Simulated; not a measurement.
# Residual resistivity of an alloy: Mo(100) with 4 layers of random Mo-Al, 2x2, part 2 of 2

Wanted: resistance against the alloy's length, first Mo(100) with 4 layers of random Mo-Al, 2x2.

unnamed code; plane-wave DFT, PBE, PAW files; ballistic transport by layer matching (Landauer), zero bias; PAW set soft_1.

So far. Step 3 (With 8 alloy layers): Over the solved energies the transmission per spin lies between 1.05 and 1.09, out of 6.64 channels of the lead on average (up to 6.78).

**4. With 12 alloy layers**

In 12 layers a share of 0.75 of the sites is given to Al at random. A fresh draw is used; the growth of the resistance with length is what counts.

System of this step: Mo(100) with 12 layers of random Mo-Al, 2x2. The cell holds 88 atoms: 52 Mo and 36 Al. Cell: a = 6.294 Å, b = 6.294 Å, c = 34.617 Å, α = 90.0°, β = 90.0°, γ = 90.0°. It derives from Mo. Regions: lead, 40 atoms (40 Mo); scattering region, 48 atoms (36 Al and 12 Mo). The structure is stacked along c, and the current runs across the ab planes.

Contents of input.yaml:

```yaml
crystal:
  lattice:
    - [6.294, 0.0, 0.0]
    - [0.0, 6.294, 0.0]
    - [0.0, 0.0, 34.617]
  atoms:
    - { symbol: Mo, position: [0.0, 0.0, 0.0227272727] }
    - { symbol: Mo, position: [0.0, 0.5, 0.0227272727] }
    - { symbol: Mo, position: [0.5, 0.0, 0.0227272727] }
    - { symbol: Mo, position: [0.5, 0.5, 0.0227272727] }
    - { symbol: Mo, position: [0.25, 0.25, 0.0681818182] }
    - { symbol: Mo, position: [0.25, 0.75, 0.0681818182] }
    - { symbol: Mo, position: [0.75, 0.25, 0.0681818182] }
    - { symbol: Mo, position: [0.75, 0.75, 0.0681818182] }
    - { symbol: Mo, position: [0.0, 0.0, 0.1136363636] }
    - { symbol: Mo, position: [0.0, 0.5, 0.1136363636] }
    - { symbol: Mo, position: [0.5, 0.0, 0.1136363636] }
    - { symbol: Mo, position: [0.5, 0.5, 0.1136363636] }
    - { symbol: Mo, position: [0.25, 0.25, 0.1590909091] }
    - { symbol: Mo, position: [0.25, 0.75, 0.1590909091] }
    - { symbol: Mo, position: [0.75, 0.25, 0.1590909091] }
    - { symbol: Mo, position: [0.75, 0.75, 0.1590909091] }
    - { symbol: Mo, position: [0.0, 0.0, 0.2045454545] }
    - { symbol: Mo, position: [0.0, 0.5, 0.2045454545] }
    - { symbol: Mo, position: [0.5, 0.0, 0.2045454545] }
    - { symbol: Mo, position: [0.5, 0.5, 0.2045454545] }
    - { symbol: Al, position: [0.25, 0.25, 0.25] }
    - { symbol: Al, position: [0.25, 0.75, 0.25] }
    - { symbol: Al, position: [0.75, 0.25, 0.25] }
    - { symbol: Al, position: [0.75, 0.75, 0.25] }
    - { symbol: Al, position: [0.0, 0.0, 0.2954545455] }
    - { symbol: Al, position: [0.0, 0.5, 0.2954545455] }
    - { symbol: Mo, position: [0.5, 0.0, 0.2954545455] }
    - { symbol: Al, position: [0.5, 0.5, 0.2954545455] }
    - { symbol: Al, position: [0.25, 0.25, 0.3409090909] }
    - { symbol: Al, position: [0.25, 0.75, 0.3409090909] }
    - { symbol: Al, position: [0.75, 0.25, 0.3409090909] }
    - { symbol: Al, position: [0.75, 0.75, 0.3409090909] }
    - { symbol: Al, position: [0.0, 0.0, 0.3863636364] }
    - { symbol: Mo, position: [0.0, 0.5, 0.3863636364] }
    - { symbol: Al, position: [0.5, 0.0, 0.3863636364] }
    - { symbol: Al, position: [0.5, 0.5, 0.3863636364] }
    - { symbol: Al, position: [0.25, 0.25, 0.4318181818] }
    - { symbol: Al, position: [0.25, 0.75, 0.4318181818] }
    - { symbol: Al, position: [0.75, 0.25, 0.4318181818] }
    - { symbol: Al, position: [0.75, 0.75, 0.4318181818] }
    - { symbol: Al, position: [0.0, 0.0, 0.4772727273] }
    - { symbol: Al, position: [0.0, 0.5, 0.4772727273] }
    - { symbol: Al, position: [0.5, 0.0, 0.4772727273] }
    - { symbol: Mo, position: [0.5, 0.5, 0.4772727273] }
    - { symbol: Mo, position: [0.25, 0.25, 0.5227272727] }
    - { symbol: Al, position: [0.25, 0.75, 0.5227272727] }
    - { symbol: Mo, position: [0.75, 0.25, 0.5227272727] }
    - { symbol: Mo, position: [0.75, 0.75, 0.5227272727] }
    - { symbol: Al, position: [0.0, 0.0, 0.5681818182] }
    - { symbol: Al, position: [0.0, 0.5, 0.5681818182] }
    - { symbol: Al, position: [0.5, 0.0, 0.5681818182] }
    - { symbol: Al, position: [0.5, 0.5, 0.5681818182] }
    - { symbol: Al, position: [0.25, 0.25, 0.6136363636] }
    - { symbol: Al, position: [0.25, 0.75, 0.6136363636] }
    - { symbol: Al, position: [0.75, 0.25, 0.6136363636] }
    - { symbol: Al, position: [0.75, 0.75, 0.6136363636] }
    - { symbol: Mo, position: [0.0, 0.0, 0.6590909091] }
    - { symbol: Mo, position: [0.0, 0.5, 0.6590909091] }
    - { symbol: Al, position: [0.5, 0.0, 0.6590909091] }
    - { symbol: Mo, position: [0.5, 0.5, 0.6590909091] }
    - { symbol: Al, position: [0.25, 0.25, 0.7045454545] }
    - { symbol: Mo, position: [0.25, 0.75, 0.7045454545] }
    - { symbol: Al, position: [0.75, 0.25, 0.7045454545] }
    - { symbol: Al, position: [0.75, 0.75, 0.7045454545] }
    - { symbol: Mo, position: [0.0, 0.0, 0.75] }
    - { symbol: Al, position: [0.0, 0.5, 0.75] }
    - { symbol: Mo, position: [0.5, 0.0, 0.75] }
    - { symbol: Al, position: [0.5, 0.5, 0.75] }
    - { symbol: Mo, position: [0.25, 0.25, 0.7954545455] }
    - { symbol: Mo, position: [0.25, 0.75, 0.7954545455] }
    - { symbol: Mo, position: [0.75, 0.25, 0.7954545455] }
    - { symbol: Mo, position: [0.75, 0.75, 0.7954545455] }
    - { symbol: Mo, position: [0.0, 0.0, 0.8409090909] }
    - { symbol: Mo, position: [0.0, 0.5, 0.8409090909] }
    - { symbol: Mo, position: [0.5, 0.0, 0.8409090909] }
    - { symbol: Mo, position: [0.5, 0.5, 0.8409090909] }
    - { symbol: Mo, position: [0.25, 0.25, 0.8863636364] }
    - { symbol: Mo, position: [0.25, 0.75, 0.8863636364] }
    - { symbol: Mo, position: [0.75, 0.25, 0.8863636364] }
    - { symbol: Mo, position: [0.75, 0.75, 0.8863636364] }
    - { symbol: Mo, position: [0.0, 0.0, 0.9318181818] }
    - { symbol: Mo, position: [0.0, 0.5, 0.9318181818] }
    - { symbol: Mo, position: [0.5, 0.0, 0.9318181818] }
    - { symbol: Mo, position: [0.5, 0.5, 0.9318181818] }
    - { symbol: Mo, position: [0.25, 0.25, 0.9772727273] }
    - { symbol: Mo, position: [0.25, 0.75, 0.9772727273] }
    - { symbol: Mo, position: [0.75, 0.25, 0.9772727273] }
    - { symbol: Mo, position: [0.75, 0.75, 0.9772727273] }
kpoints:
  mp_grid: { grid: [4, 4, 1] }
hamiltonian:
  xc: pbe
  pseudopotentials: { kind: paw, paw: { folder: soft_1 } }
scf:
  occupations: { method: fermi_dirac, width: 0.1 }
output:
  transmission: { leads: [[0, 4]], kmesh: [8, 8], e_range: [-0.05, 0.05], de: 0.05 }
  write_potential: true
  write_density: true
  volumetric_format: npy
```

Command:

```console
$ dft run input.yaml --threads 4 --pin off --max-ram 15360MiB --backend cpu --events-out ev --progress --plain --runs-dir out
```

Numbers of over 12 decimals in the logs are rounded to 6 here.

What it wrote:

```text
[...]
Crystal: 88 atoms, lattice volume = 1371.333 Å³
Basis set: ecut = 420 eV, 26839 PW (Γ)
Bands: 506, of which v1, the nominal top of the filled ones, is band 418 counted from 1 (417 counted from 0)
Symmetry: 1 space group operations
[...]
k-points: 10 of 16 (time reversal used)
[...]
SCF iter   1: F=—  HF=-277114.444544 eV  |F-HF|=—  |Δ(HF+E_count)|=         —  Δρ=9.54e-2  dr2=4.34e2  ethr=3.10e-3  ⟨swp⟩=6.8  Hψ=18703  notcnv=0
[...]
SCF iter  10: F=-277068.225790 eV  HF=-277068.225790 eV  |F-HF|=7.45e-9  |Δ(HF+E_count)|=   2.74e-9  Δρ=4.42e-7  dr2=8.02e-9  ethr=1.20e-11  ⟨swp⟩=7.7  Hψ=13958  notcnv=0
SCF 1 converged in 10 iterations: F = -277068.225790 eV  dr2 = 8.02e-9
[...]
transmission: 213 of 2108 steps passed
transmission: 423 of 2108 steps passed
[...]
transmission: 2108 of 2108 steps passed
SCF converged after 10 iterations
Free energy (F): -277068.225790 eV
[...]
Internal energy: -277066.353458 eV  (E = F + TS)
E sigma→0 (E₀):  -277067.289624 eV
Entropy (-TS):   -1.872332 eV (-21.277 meV/atom)
Fermi energy:    15.831047 eV
[...]
--- Band table (eV; the first three rows and the last of 10) ---
  k-point 0: bands = [... 414 lower, 15.8731, 15.8877, 15.9003, 15.9325, 15.9695, 15.9948, 16.0228, 16.0303, ... 84 higher]
  k-point 1: bands = [... 414 lower, 15.8230, 15.8360, 15.8545, 15.8829, 15.8947, 15.9265, 15.9461, 15.9637, ... 84 higher]
  k-point 2: bands = [... 414 lower, 15.7111, 15.7791, 15.8292, 15.8589, 15.8993, 15.9517, 16.0111, 16.0230, ... 84 higher]
  k-point 9: bands = [... 414 lower, 15.4342, 15.5304, 15.5635, 15.6266, 15.6667, 15.7825, 15.8437, 15.8792, ... 84 higher]
--- Transmission ---
  basis      : 349 plane waves across, 62 finite elements along
  points     : 34, standing for a mesh of 8 x 8
[...]
channels       : 6.593750e0 a spin
[...]
slowest decay  : 0.0449 /Å at (0.5000, 0.3750)
  junction   : crystal 0 to crystal 0, 0.70 to 33.74 Å
    transmission   : 7.741938e-1 a spin
[...]
```

It took 24 min on 4 threads of Arm Neoverse V1, shared host; peak memory 12 GiB.

This step gave:

- free energy: -277068.2258 eV
- energy at zero smearing: -277067.2896 eV
- Fermi energy: 15.83 eV
- transmission per spin nearest the Fermi level: 0.7742
- step of the lead's potential: 14.1 meV

Per spin. Transmission, zone mean against energy, zero at the Fermi level:

```csv
energy (eV),"transmission, zone mean"
-0.0500,0.681
0.0000,0.774
0.0500,0.629
```

Over the solved energies the transmission per spin lies between 0.629 and 0.774, out of 6.64 channels of the lead on average (up to 6.78).

**5. The fit**

This step: plane-wave DFT, PBE, PAW files; ballistic transport by layer matching (Landauer), zero bias; residual resistivity from the slope of the area resistance, atoms on the host's lattice; PAW set soft_1.

This step gave:

| Property | Result |
| --- | --- |
| resistivity | 277.1 µΩ cm |
| intercept | 1.075 fΩ m² |
| scatter about the fit | 0.3995 fΩ m² |

Resistance, by row:

```csv
run,length (Å),T,channels N,RA (fΩ m²)
n4,6.294,1.322,6.677,3.102
n8,12.59,1.072,6.635,3.998
n12,18.88,0.6947,6.635,6.59
```

Table of area resistance by length of the alloy:

```csv
length of the alloy (Å),area resistance (fΩ m²)
6.29,3.10
12.59,4.00
18.88,6.59
```

The area resistance goes from 3.1 to 6.6 fΩ m² between 6.3 and 18.9 Å, a slope of 277 µΩ cm.

By hand from the end points: (6.590 − 3.102) fΩ m² / (18.88 − 6.29) Å = 277 µΩ cm, since 1 fΩ m² per Å is 1000 µΩ cm.

**6. What came out**

```json
{"resistivity from the slope": "277 µΩ cm", "area resistance over 6.29 Å": "3.10 fΩ m²", "area resistance over 12.6 Å": "4.00 fΩ m²", "area resistance over 18.9 Å": "6.59 fΩ m²"}
```

What this shows: The slope gives 277 µΩ cm. The points scatter by 0.40 fΩ m² about the line, with one random draw a length in a 2x2 cell, so the slope is a rough value. Read with a model of isotropic scattering on a spherical Fermi surface and the lead's 1.3×10¹⁵ S/m², this slope means a mean free path near 2.1 Å (a rough figure, since the alloy's own channel count differs); over these lengths the model's slope is within 3 % of its bulk resistivity, though a free path of a few ångströms strains the picture. The atoms sit on the host's lattice, so scattering by size misfit is left out. With 75 % of Al, whose own structure is another, this is a hypothetical phase.

[Logs are printed without paths, hosts, clocks, repeated set-up lines and the standing remarks that a program may print on its own settings, such as how far it seeks lower states.]

[Hosts, paths, dates, database ids (printed as entryN), source tags and the programs' standing remarks are cut or masked in the printed files.]
